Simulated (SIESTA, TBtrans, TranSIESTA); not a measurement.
# Transport through 1 layer of Au in Nb(100), on the host's in-plane sites, first of a series

Aim: the trend of the conductance over a series that starts from 1 layer of Au in Nb(100), on the host's in-plane sites. The current runs along the third cell vector; the first and last atoms are layers of the leads.

Calculated with SIESTA 5.4.2, TranSIESTA 5.4.2 and TBtrans 5.4.2; PBE, numerical atomic orbitals (DZP), PseudoDojo norm-conserving files converted to PSML; Green functions with half-infinite leads, in the first sound run; inputs show where later runs differ.

This is a report of a sequence of runs, with most program output left out.

### 1. The starting structure

The cell holds 14 atoms: 13 Nb and 1 Au. Cell: a = 3.320 Å, b = 3.320 Å, c = 23.225 Å, α = 90.0°, β = 90.0°, γ = 90.0°. Regions: left electrode layer, 4 atoms (4 Nb); scattering region, 6 atoms (5 Nb and 1 Au); right electrode layer, 4 atoms (4 Nb). The structure's axis is c.

As a file:

```cif
data_structure
_symmetry_space_group_name_H-M 'P 1'
_symmetry_Int_Tables_number 1
_cell_length_a 3.3200
_cell_length_b 3.3200
_cell_length_c 23.2246
_cell_angle_alpha 90.000
_cell_angle_beta 90.000
_cell_angle_gamma 90.000
_cell_volume 255.99
loop_
_atom_site_label
_atom_site_type_symbol
_atom_site_fract_x
_atom_site_fract_y
_atom_site_fract_z
_atom_site_occupancy
Nb1 Nb 0.00000 0.00000 0.03574 1
Nb2 Nb 0.50000 0.50000 0.10721 1
Nb3 Nb 0.00000 0.00000 0.17869 1
Nb4 Nb 0.50000 0.50000 0.25017 1
Nb5 Nb 0.00000 0.00000 0.32164 1
Nb6 Nb 0.50000 0.50000 0.39312 1
Au7 Au 0.00000 0.00000 0.46426 1
Nb8 Nb 0.50000 0.50000 0.53541 1
Nb9 Nb 0.00000 0.00000 0.60688 1
Nb10 Nb 0.50000 0.50000 0.67836 1
Nb11 Nb 0.00000 0.00000 0.74983 1
Nb12 Nb 0.50000 0.50000 0.82131 1
Nb13 Nb 0.00000 0.00000 0.89279 1
Nb14 Nb 0.50000 0.50000 0.96426 1
```

### 2. Bulk run of the lead

The half-infinite leads enter through self-energies, which come from the Hamiltonian of one bulk principal layer. This run also gives the lead's Fermi level, to which the junction is matched.

File ELEC.fdf:

```
SystemLabel ELEC
NumberOfAtoms 4
NumberOfSpecies 2
%block ChemicalSpeciesLabel
  1 41 Nb
  2 79 Au
%endblock ChemicalSpeciesLabel
LatticeConstant 1.0 Ang
%block LatticeVectors
  3.320000 0.000000 0.000000
  0.000000 3.320000 0.000000
  0.000000 0.000000 6.640000
%endblock LatticeVectors
AtomicCoordinatesFormat Ang
%block AtomicCoordinatesAndAtomicSpecies
  0.000000 0.000000 0.830000 1
  1.660000 1.660000 2.490000 1
  0.000000 0.000000 4.150000 1
  1.660000 1.660000 5.810000 1
%endblock AtomicCoordinatesAndAtomicSpecies
XC.Functional GGA
XC.Authors PBE
PAO.BasisSize DZP
PAO.EnergyShift 0.01 Ry
PAO.SplitNorm 0.15
Mesh.Cutoff 300 Ry
ElectronicTemperature 300 K
Spin non-polarized
MaxSCFIterations 200
SCF.MustConverge true
SCF.DM.Tolerance 0.0001
SCF.H.Tolerance 0.001 eV
SCF.Mixer.Method Pulay
SCF.Mixer.Weight 0.05
SCF.Mixer.History 10
WriteMullikenPop 1
%block kgrid.MonkhorstPack
  8 0 0 0.0
  0 8 0 0.0
  0 0 14 0.0
%endblock kgrid.MonkhorstPack
Diag.ParallelOverK true
TS.HS.Save true
TS.DE.Save true
```

Launch:

```
OMP_NUM_THREADS=1 mpirun -n 4 siesta ELEC.fdf > s0.lead.out
```

It took 14 s on 4 MPI ranks of Arm Neoverse V1, shared host; peak memory 0.75 GiB.

Numbers from this step:

| Item | Value |
| --- | --- |
| free energy | -6776.6581 eV |
| Fermi energy | -4.189 eV |
| orbitals | 76 |
| largest coupling past the next principal layer | 0 eV |

SIESTA lists orbital radii in bohr. The longest on the lead's atoms, 7.97 bohr, is 4.22 Å, so two such orbitals overlap up to 8.43 Å; the nearest atoms of layers two apart are 8.63 Å apart. The projectors of the pseudopotentials let the Hamiltonian reach a little farther than the overlap.

A principal layer may touch only the next one. The stored Hamiltonian has no element past the next layer.

### 3. Self-consistent junction, 0 V, 14 atoms, case layers 1

This step: PBE, numerical atomic orbitals (DZP), PseudoDojo norm-conserving files converted to PSML; open system by non-equilibrium Green functions (TranSIESTA 5.4.2).

Now the junction itself. A periodic cycle gives a start, then the density is found from Green functions with open boundaries, summed on a complex contour that starts below the deepest valence shell.

File DEV.fdf:

```
SystemLabel DEV
NumberOfAtoms 14
NumberOfSpecies 2
%block ChemicalSpeciesLabel
  1 41 Nb
  2 79 Au
%endblock ChemicalSpeciesLabel
LatticeConstant 1.0 Ang
%block LatticeVectors
  3.320000 0.000000 0.000000
  0.000000 3.320000 0.000000
  0.000000 0.000000 23.224644
%endblock LatticeVectors
AtomicCoordinatesFormat Ang
%block AtomicCoordinatesAndAtomicSpecies
  0.000000 0.000000 0.830000 1
  1.660000 1.660000 2.490000 1
  0.000000 0.000000 4.150000 1
  1.660000 1.660000 5.810000 1
  0.000000 0.000000 7.470000 1
  1.660000 1.660000 9.130000 1
  0.000000 0.000000 10.782322 2
  1.660000 1.660000 12.434644 1
  0.000000 0.000000 14.094644 1
  1.660000 1.660000 15.754644 1
  0.000000 0.000000 17.414644 1
  1.660000 1.660000 19.074644 1
  0.000000 0.000000 20.734644 1
  1.660000 1.660000 22.394644 1
%endblock AtomicCoordinatesAndAtomicSpecies
XC.Functional GGA
XC.Authors PBE
PAO.BasisSize DZP
PAO.EnergyShift 0.01 Ry
PAO.SplitNorm 0.15
Mesh.Cutoff 300 Ry
ElectronicTemperature 300 K
Spin non-polarized
MaxSCFIterations 200
SCF.MustConverge true
SCF.DM.Tolerance 0.002
SCF.H.Tolerance 0.03 eV
TS.SCF.DM.Tolerance 0.0001
TS.SCF.H.Tolerance 2.205e-04 Ry
SCF.Mixer.Method Pulay
SCF.Mixer.Weight 0.05
SCF.Mixer.History 10
WriteMullikenPop 1
%block kgrid.MonkhorstPack
  8 0 0 0.0
  0 8 0 0.0
  0 0 2 0.0
%endblock kgrid.MonkhorstPack
%block TS.Elecs
  Left
  Right
%endblock TS.Elecs
%block TS.Elec.Left
  HS ELEC.TSHS
  DM-init bulk
  chemical-potential Left
  semi-inf-direction -A3
  electrode-position 1
  bulk true
  Eta 0.0001 eV
  Out-of-core true
  tbt.Out-of-core false
%endblock TS.Elec.Left
%block TS.Elec.Right
  HS ELEC.TSHS
  DM-init bulk
  chemical-potential Right
  semi-inf-direction +A3
  electrode-position end -1
  bulk true
  Eta 0.0001 eV
  Out-of-core true
  tbt.Out-of-core false
%endblock TS.Elec.Right
%block TS.ChemPots
  Left
  Right
%endblock TS.ChemPots
%block TS.ChemPot.Left
  mu V/2
  contour.eq
    begin
      C-Left
      T-Left
    end
%endblock TS.ChemPot.Left
%block TS.Contour.C-Left
  part circle
  from -130.0 eV + V/2 to -10 kT + V/2
  points 40
  method g-legendre
%endblock TS.Contour.C-Left
%block TS.Contour.T-Left
  part tail
  from prev to inf
  points 10
  method g-fermi
%endblock TS.Contour.T-Left
%block TS.ChemPot.Right
  mu -V/2
  contour.eq
    begin
      C-Right
      T-Right
    end
%endblock TS.ChemPot.Right
%block TS.Contour.C-Right
  part circle
  from -130.0 eV - V/2 to -10 kT - V/2
  points 40
  method g-legendre
%endblock TS.Contour.C-Right
%block TS.Contour.T-Right
  part tail
  from prev to inf
  points 10
  method g-fermi
%endblock TS.Contour.T-Right
TS.Elecs.Neglect.Principal true
TS.Contours.Eq.Pole 2.5 eV
%block TS.Contours.nEq
  neq
%endblock TS.Contours.nEq
%block TS.Contour.nEq.neq
  part line
  from -|V|/2 - 5 kT to |V|/2 + 5 kT
  delta 0.02 eV
  method mid-rule
%endblock TS.Contour.nEq.neq
Diag.ParallelOverK true
SaveElectrostaticPotential true
DM.UseSaveDM true
SolutionMethod transiesta
TS.Voltage 0 eV
TS.SCF.dQ.Converge false
TS.Contours.nEq.Eta 0.005 eV
```

Launch:

```
OMP_NUM_THREADS=1 mpirun -n 4 siesta DEV.fdf > s0.scf0.out
```

It took 4.8 min on 4 MPI ranks; peak memory 1.1 GiB.

Numbers from this step:

```yaml
orbitals: 266
excess_charge_of_the_open_region: -0.00429 e
```

The open region is not held to a fixed charge; it ends 0.0043 electron under neutrality, which is small.

### 4. T(E) at 0 V, 14 atoms, case layers 1

This step: PBE, numerical atomic orbitals (DZP), PseudoDojo norm-conserving files converted to PSML; open system by non-equilibrium Green functions (TBtrans 5.4.2).

With the Hamiltonian fixed, the transmission follows on an energy grid along the real axis; no further self-consistency is needed.

File TBT.fdf:

```
TS.Voltage 0 eV
%block TBT.k
  16 0 0 0.0
  0 16 0 0.0
  0 0 1 0.0
%endblock TBT.k
%block TBT.Contour.line
  from -1.02 eV to 1.02 eV
  delta 0.04 eV
  method mid-rule
%endblock TBT.Contour.line
TBT.T.Bulk true
TBT.DOS.Gf true
TBT.T.Eig 0
TBT.Elecs.Eta 0.0001 eV
%include DEV.fdf
```

Launch:

```
OMP_NUM_THREADS=1 mpirun -n 4 tbtrans TBT.fdf > s0.tbt0.out
```

Elapsed: 88 s, on 4 MPI ranks; peak memory 0.19 GiB.

Numbers from this step:

```
transmission at the Fermi level : 1.224
open channels of the lead       : 2.680
conductance                     : 1.227 G₀
conductance per area            : 8.63e14 S/m²
```

One spin. The transmission by energy, zero at the Fermi level:

| energy (eV) | transmission |
| --- | --- |
| -1.000 | 0.587 |
| -0.960 | 0.627 |
| -0.880 | 0.640 |
| -0.840 | 0.615 |
| -0.800 | 0.624 |
| -0.720 | 0.624 |
| -0.680 | 0.621 |
| -0.640 | 0.679 |
| -0.560 | 0.747 |
| -0.520 | 0.775 |
| -0.440 | 0.928 |
| -0.400 | 0.981 |
| -0.360 | 1.00 |
| -0.280 | 1.14 |
| -0.240 | 1.22 |
| -0.200 | 1.25 |
| -0.120 | 1.29 |
| -0.080 | 1.26 |
| -0.040 | 1.26 |
| 0.000 | 1.22 |
| 0.040 | 1.20 |
| 0.080 | 1.18 |
| 0.120 | 1.16 |
| 0.200 | 1.05 |
| 0.240 | 0.980 |
| 0.280 | 0.906 |
| 0.360 | 0.746 |
| 0.400 | 0.713 |
| 0.440 | 0.666 |
| 0.520 | 0.623 |
| 0.560 | 0.555 |
| 0.640 | 0.530 |
| 0.680 | 0.568 |
| 0.720 | 0.527 |
| 0.800 | 0.532 |
| 0.840 | 0.504 |
| 0.880 | 0.502 |
| 0.960 | 0.493 |
| 1.000 | 0.456 |

At the mean Fermi level; k in fractions of b1, b2. Transmission by k, the first 40 of 130 rows:

| k1 | k2 | weight | t |
| --- | --- | --- | --- |
| -0.4375 | 0 | 0.007812 | 2.577 |
| -0.375 | 0 | 0.007812 | 2.51 |
| -0.3125 | 0 | 0.007812 | 2.536 |
| -0.25 | 0 | 0.007812 | 1.836 |
| -0.1875 | 0 | 0.007812 | 1.113 |
| -0.125 | 0 | 0.007812 | 0.9089 |
| -0.0625 | 0 | 0.007812 | 0.154 |
| 0 | 0 | 0.003906 | 0.1432 |
| 0.5 | 0 | 0.003906 | 2.608 |
| -0.4375 | 0.0625 | 0.007812 | 1.787 |
| -0.375 | 0.0625 | 0.007812 | 2.266 |
| -0.3125 | 0.0625 | 0.007812 | 2.282 |
| -0.25 | 0.0625 | 0.007812 | 1.255 |
| -0.1875 | 0.0625 | 0.007812 | 0.864 |
| -0.125 | 0.0625 | 0.007812 | 0.8896 |
| -0.0625 | 0.0625 | 0.007812 | 0.3463 |
| 0 | 0.0625 | 0.007812 | 0.154 |
| 0.0625 | 0.0625 | 0.007812 | 0.3463 |
| 0.125 | 0.0625 | 0.007812 | 0.8896 |
| 0.1875 | 0.0625 | 0.007812 | 0.864 |
| 0.25 | 0.0625 | 0.007812 | 1.255 |
| 0.3125 | 0.0625 | 0.007812 | 2.282 |
| 0.375 | 0.0625 | 0.007812 | 2.266 |
| 0.4375 | 0.0625 | 0.007812 | 1.787 |
| 0.5 | 0.0625 | 0.007812 | 1.663 |
| -0.4375 | 0.125 | 0.007812 | 1.418 |
| -0.375 | 0.125 | 0.007812 | 2.009 |
| -0.3125 | 0.125 | 0.007812 | 1.568 |
| -0.25 | 0.125 | 0.007812 | 0.7527 |
| -0.1875 | 0.125 | 0.007812 | 0.9542 |
| -0.125 | 0.125 | 0.007812 | 0.752 |
| -0.0625 | 0.125 | 0.007812 | 0.8896 |
| 0 | 0.125 | 0.007812 | 0.9089 |
| 0.0625 | 0.125 | 0.007812 | 0.8896 |
| 0.125 | 0.125 | 0.007812 | 0.752 |
| 0.1875 | 0.125 | 0.007812 | 0.9542 |
| 0.25 | 0.125 | 0.007812 | 0.7527 |
| 0.3125 | 0.125 | 0.007812 | 1.568 |
| 0.375 | 0.125 | 0.007812 | 2.009 |
| 0.4375 | 0.125 | 0.007812 | 1.418 |

Mulliken DOS an atom, one spin over height of the atomic layer and energy from the Fermi level.

Values in states/eV, 22 rows by 6 columns, each cell a mean:
```
0.206 0.426 0.078 0.423 0.199 0.230
0.238 0.491 0.092 0.488 0.232 0.242
0.242 0.448 0.089 0.446 0.239 0.210
0.286 0.488 0.123 0.485 0.286 0.216
0.272 0.450 0.109 0.447 0.273 0.214
0.308 0.530 0.155 0.520 0.313 0.248
0.360 0.653 0.219 0.640 0.369 0.297
0.378 0.684 0.226 0.682 0.392 0.414
0.390 0.735 0.242 0.729 0.410 0.405
0.444 0.786 0.252 0.778 0.467 0.483
0.467 0.814 0.258 0.809 0.490 0.499
0.507 0.797 0.273 0.791 0.532 0.572
0.562 0.758 0.274 0.752 0.593 0.649
0.640 0.794 0.301 0.799 0.687 0.764
0.589 0.664 0.247 0.667 0.642 0.714
0.580 0.636 0.243 0.629 0.621 0.658
0.598 0.605 0.244 0.609 0.661 0.675
0.563 0.563 0.215 0.569 0.631 0.637
0.542 0.516 0.168 0.512 0.600 0.606
0.500 0.473 0.134 0.473 0.555 0.566
0.663 0.661 0.218 0.667 0.748 0.663
0.672 0.678 0.176 0.669 0.736 0.648
```
Columns: height of the atomic layer (Å) from 7.47 to 15.8; rows upwards: energy from the Fermi level (eV) from -1 to 1.

One spin. The open channels of the lead by energy, zero at the Fermi level:

| energy (eV) | open channels of the lead |
| --- | --- |
| -1.000 | 1.92 |
| -0.920 | 1.89 |
| -0.880 | 1.89 |
| -0.800 | 1.89 |
| -0.720 | 1.92 |
| -0.640 | 1.95 |
| -0.600 | 1.95 |
| -0.520 | 2.08 |
| -0.440 | 2.35 |
| -0.360 | 2.73 |
| -0.320 | 2.82 |
| -0.240 | 3.35 |
| -0.160 | 3.24 |
| -0.120 | 3.00 |
| -0.040 | 2.98 |
| 0.000 | 2.68 |
| 0.040 | 2.67 |
| 0.120 | 2.45 |
| 0.160 | 2.29 |
| 0.240 | 2.09 |
| 0.320 | 1.89 |
| 0.360 | 1.74 |
| 0.440 | 1.69 |
| 0.520 | 1.60 |
| 0.600 | 1.44 |
| 0.640 | 1.35 |
| 0.720 | 1.37 |
| 0.800 | 1.37 |
| 0.880 | 1.35 |
| 0.920 | 1.41 |
| 1.000 | 1.34 |

One spin; device region. The density of states, device by energy, zero at the Fermi level; read off at these points:

| energy (eV) | density of states, device (states/eV) |
| --- | --- |
| -1.000 | 4.36 |
| -0.960 | 2.92 |
| -0.880 | 4.46 |
| -0.840 | 2.74 |
| -0.800 | 2.65 |
| -0.720 | 3.05 |
| -0.680 | 2.74 |
| -0.640 | 3.36 |
| -0.560 | 3.09 |
| -0.520 | 3.66 |
| -0.440 | 3.44 |
| -0.400 | 3.35 |
| -0.360 | 3.15 |
| -0.280 | 4.37 |
| -0.240 | 4.04 |
| -0.200 | 3.72 |
| -0.120 | 3.52 |
| -0.080 | 3.84 |
| -0.040 | 3.28 |
| 0.000 | 3.26 |
| 0.040 | 3.31 |
| 0.080 | 3.43 |
| 0.120 | 3.44 |
| 0.200 | 2.89 |
| 0.240 | 2.94 |
| 0.280 | 2.89 |
| 0.360 | 2.53 |
| 0.400 | 3.01 |
| 0.440 | 2.11 |
| 0.520 | 2.16 |
| 0.560 | 1.89 |
| 0.640 | 1.61 |
| 0.680 | 2.25 |
| 0.720 | 1.61 |
| 0.800 | 1.72 |
| 0.840 | 1.71 |
| 0.880 | 1.65 |
| 0.960 | 1.50 |
| 1.000 | 1.47 |

The conductance is 1.23 G0. By hand: With G0 = 2e²/h = 77.48 µS, G = 1.23 × 77.48 µS = 95.1 µS, a resistance of 10.5 kΩ a cell. Per area that is a resistance of 0.00116 Ω µm², or 0.644 fΩ m² once the contact resistance of the lead's 2.759 channels (thermal mean) is taken off.

### 5. The junction at zero bias, 14 atoms, case layers 2

This step: PBE, numerical atomic orbitals (DZP), PseudoDojo norm-conserving files converted to PSML; open system by non-equilibrium Green functions (TranSIESTA 5.4.2).

System of this step: 2 layers of Au in Nb(100), on the host's in-plane sites. The cell holds 14 atoms: 12 Nb and 2 Au. Its edges and angles: a = 3.320 Å, b = 3.320 Å, c = 23.209 Å, α = 90.0°, β = 90.0°, γ = 90.0°. Regions: left electrode layer, 4 atoms (4 Nb); scattering region, 6 atoms (4 Nb and 2 Au); right electrode layer, 4 atoms (4 Nb). The structure's axis is c.

Changed here: layers 2.

Edit DEV.fdf of step 3 so:

```diff
@@ -11,3 +11,3 @@
   0.000000 3.320000 0.000000
-  0.000000 0.000000 23.224644
+  0.000000 0.000000 23.209289
 %endblock LatticeVectors
@@ -22,9 +22,9 @@
   0.000000 0.000000 10.782322 2
-  1.660000 1.660000 12.434644 1
-  0.000000 0.000000 14.094644 1
-  1.660000 1.660000 15.754644 1
-  0.000000 0.000000 17.414644 1
-  1.660000 1.660000 19.074644 1
-  0.000000 0.000000 20.734644 1
-  1.660000 1.660000 22.394644 1
+  1.660000 1.660000 12.426967 2
+  0.000000 0.000000 14.079289 1
+  1.660000 1.660000 15.739289 1
+  0.000000 0.000000 17.399289 1
+  1.660000 1.660000 19.059289 1
+  0.000000 0.000000 20.719289 1
+  1.660000 1.660000 22.379289 1
 %endblock AtomicCoordinatesAndAtomicSpecies
```

Launch:

```
OMP_NUM_THREADS=1 mpirun -n 4 siesta DEV.fdf > s1.scf0.out
```

Wall time 4.1 min (4 MPI ranks); peak memory 1 GiB.

The open region is not held to a fixed charge; it ends 0.0049 electron under neutrality, which is small.

### 6. Transmission at zero bias, 14 atoms, case layers 2

This step: PBE, numerical atomic orbitals (DZP), PseudoDojo norm-conserving files converted to PSML; open system by non-equilibrium Green functions (TBtrans 5.4.2).

TBT.fdf is that of step 4.

Launch:

```
OMP_NUM_THREADS=1 mpirun -n 4 tbtrans TBT.fdf > s1.tbt0.out
```

Run time: 88 s. Hardware: 4 MPI ranks; peak memory 0.19 GiB.

One spin. Transmission against energy, zero at the Fermi level:

| energy (eV) | transmission |
| --- | --- |
| -1.000 | 0.523 |
| -0.920 | 0.501 |
| -0.880 | 0.482 |
| -0.800 | 0.510 |
| -0.720 | 0.546 |
| -0.640 | 0.659 |
| -0.600 | 0.585 |
| -0.520 | 0.553 |
| -0.440 | 0.680 |
| -0.360 | 0.773 |
| -0.320 | 0.787 |
| -0.240 | 1.01 |
| -0.160 | 1.06 |
| -0.120 | 1.02 |
| -0.040 | 0.979 |
| 0.000 | 0.955 |
| 0.040 | 0.959 |
| 0.120 | 0.908 |
| 0.160 | 0.883 |
| 0.240 | 0.738 |
| 0.320 | 0.612 |
| 0.360 | 0.553 |
| 0.440 | 0.491 |
| 0.520 | 0.452 |
| 0.600 | 0.463 |
| 0.640 | 0.467 |
| 0.720 | 0.458 |
| 0.800 | 0.488 |
| 0.840 | 0.504 |
| 0.880 | 0.471 |
| 0.920 | 0.436 |
| 1.000 | 0.390 |

The conductance is 0.961 G0, 22 % under that of the case layers 1. Per area that is a resistance of 0.00148 Ω µm², or 0.964 fΩ m² once the contact resistance of the lead's 2.759 channels (thermal mean) is taken off.

### 7. Self-consistent junction, 0 V, 16 atoms, case layers 3

This step: PBE, numerical atomic orbitals (DZP), PseudoDojo norm-conserving files converted to PSML; open system by non-equilibrium Green functions (TranSIESTA 5.4.2).

System of this step: 3 layers of Au in Nb(100), on the host's in-plane sites. The cell holds 16 atoms: 13 Nb and 3 Au. Cell: a = 3.320 Å, b = 3.320 Å, c = 26.514 Å, α = 90.0°, β = 90.0°, γ = 90.0°. Regions: left electrode layer, 4 atoms (4 Nb); scattering region, 8 atoms (5 Nb and 3 Au); right electrode layer, 4 atoms (4 Nb). The structure's axis is c.

Changed here: layers 3.

Edit DEV.fdf of step 5 so:

```diff
@@ -1,3 +1,3 @@
 SystemLabel DEV
-NumberOfAtoms 14
+NumberOfAtoms 16
 NumberOfSpecies 2
@@ -11,3 +11,3 @@
   0.000000 3.320000 0.000000
-  0.000000 0.000000 23.209289
+  0.000000 0.000000 26.513933
 %endblock LatticeVectors
@@ -23,8 +23,10 @@
   1.660000 1.660000 12.426967 2
-  0.000000 0.000000 14.079289 1
-  1.660000 1.660000 15.739289 1
-  0.000000 0.000000 17.399289 1
-  1.660000 1.660000 19.059289 1
-  0.000000 0.000000 20.719289 1
-  1.660000 1.660000 22.379289 1
+  0.000000 0.000000 14.071611 2
+  1.660000 1.660000 15.723933 1
+  0.000000 0.000000 17.383933 1
+  1.660000 1.660000 19.043933 1
+  0.000000 0.000000 20.703933 1
+  1.660000 1.660000 22.363933 1
+  0.000000 0.000000 24.023933 1
+  1.660000 1.660000 25.683933 1
 %endblock AtomicCoordinatesAndAtomicSpecies
```

Launch:

```
OMP_NUM_THREADS=1 mpirun -n 4 siesta DEV.fdf > s2.scf0.out
```

Run time: 6 min. Hardware: 4 MPI ranks; peak memory 1.1 GiB.

The open region is not held to a fixed charge; it ends 0.0060 electron under neutrality, which is small.

### 8. Transmission at zero bias, 16 atoms, case layers 3

This step: PBE, numerical atomic orbitals (DZP), PseudoDojo norm-conserving files converted to PSML; open system by non-equilibrium Green functions (TBtrans 5.4.2).

TBT.fdf is that of step 6.

Launch:

```
OMP_NUM_THREADS=1 mpirun -n 4 tbtrans TBT.fdf > s2.tbt0.out
```

Run time: 90 s. Hardware: 4 MPI ranks; peak memory 0.2 GiB.

One spin. Table of transmission by energy, zero at the Fermi level:

| energy (eV) | transmission |
| --- | --- |
| -1.000 | 0.381 |
| -0.920 | 0.385 |
| -0.800 | 0.396 |
| -0.720 | 0.499 |
| -0.640 | 0.528 |
| -0.600 | 0.501 |
| -0.520 | 0.462 |
| -0.440 | 0.491 |
| -0.320 | 0.632 |
| -0.240 | 0.774 |
| -0.160 | 0.837 |
| -0.040 | 0.836 |
| 0.000 | 0.833 |
| 0.040 | 0.884 |
| 0.160 | 0.804 |
| 0.240 | 0.827 |
| 0.320 | 0.782 |
| 0.440 | 0.584 |
| 0.520 | 0.523 |
| 0.600 | 0.478 |
| 0.720 | 0.401 |
| 0.800 | 0.341 |
| 0.920 | 0.309 |
| 1.000 | 0.251 |

The conductance is 0.847 G0, 31 % under that of the case layers 1. Per area that is a resistance of 0.00168 Ω µm², or 1.16 fΩ m² once the contact resistance of the lead's 2.759 channels (thermal mean) is taken off.

### 9. Self-consistent junction, 0 V, 16 atoms, case layers 4

This step: PBE, numerical atomic orbitals (DZP), PseudoDojo norm-conserving files converted to PSML; open system by non-equilibrium Green functions (TranSIESTA 5.4.2).

System of this step: 4 layers of Au in Nb(100), on the host's in-plane sites. The cell holds 16 atoms: 12 Nb and 4 Au. Cell: a = 3.320 Å, b = 3.320 Å, c = 26.499 Å, α = 90.0°, β = 90.0°, γ = 90.0°. Regions: left electrode layer, 4 atoms (4 Nb); scattering region, 8 atoms (4 Nb and 4 Au); right electrode layer, 4 atoms (4 Nb). The structure's axis is c.

Changed here: layers 4.

Edit DEV.fdf of step 7 so:

```diff
@@ -11,3 +11,3 @@
   0.000000 3.320000 0.000000
-  0.000000 0.000000 26.513933
+  0.000000 0.000000 26.498578
 %endblock LatticeVectors
@@ -24,9 +24,9 @@
   0.000000 0.000000 14.071611 2
-  1.660000 1.660000 15.723933 1
-  0.000000 0.000000 17.383933 1
-  1.660000 1.660000 19.043933 1
-  0.000000 0.000000 20.703933 1
-  1.660000 1.660000 22.363933 1
-  0.000000 0.000000 24.023933 1
-  1.660000 1.660000 25.683933 1
+  1.660000 1.660000 15.716255 2
+  0.000000 0.000000 17.368578 1
+  1.660000 1.660000 19.028578 1
+  0.000000 0.000000 20.688578 1
+  1.660000 1.660000 22.348578 1
+  0.000000 0.000000 24.008578 1
+  1.660000 1.660000 25.668578 1
 %endblock AtomicCoordinatesAndAtomicSpecies
```

Launch:

```
OMP_NUM_THREADS=1 mpirun -n 4 siesta DEV.fdf > s3.scf0.out
```

It took 5.7 min on 4 MPI ranks; peak memory 1.1 GiB.

The open region is not held to a fixed charge; it ends 0.0068 electron under neutrality, which is small.

(Part 1 of 2 ends here.)

[Logs are printed without paths, hosts, clocks, repeated set-up lines and the standing remarks that a program may print on its own settings, such as how far it seeks lower states.]

[Hosts, paths, dates, database ids (printed as entryN), source tags and the programs' standing remarks are cut or masked in the printed files.]
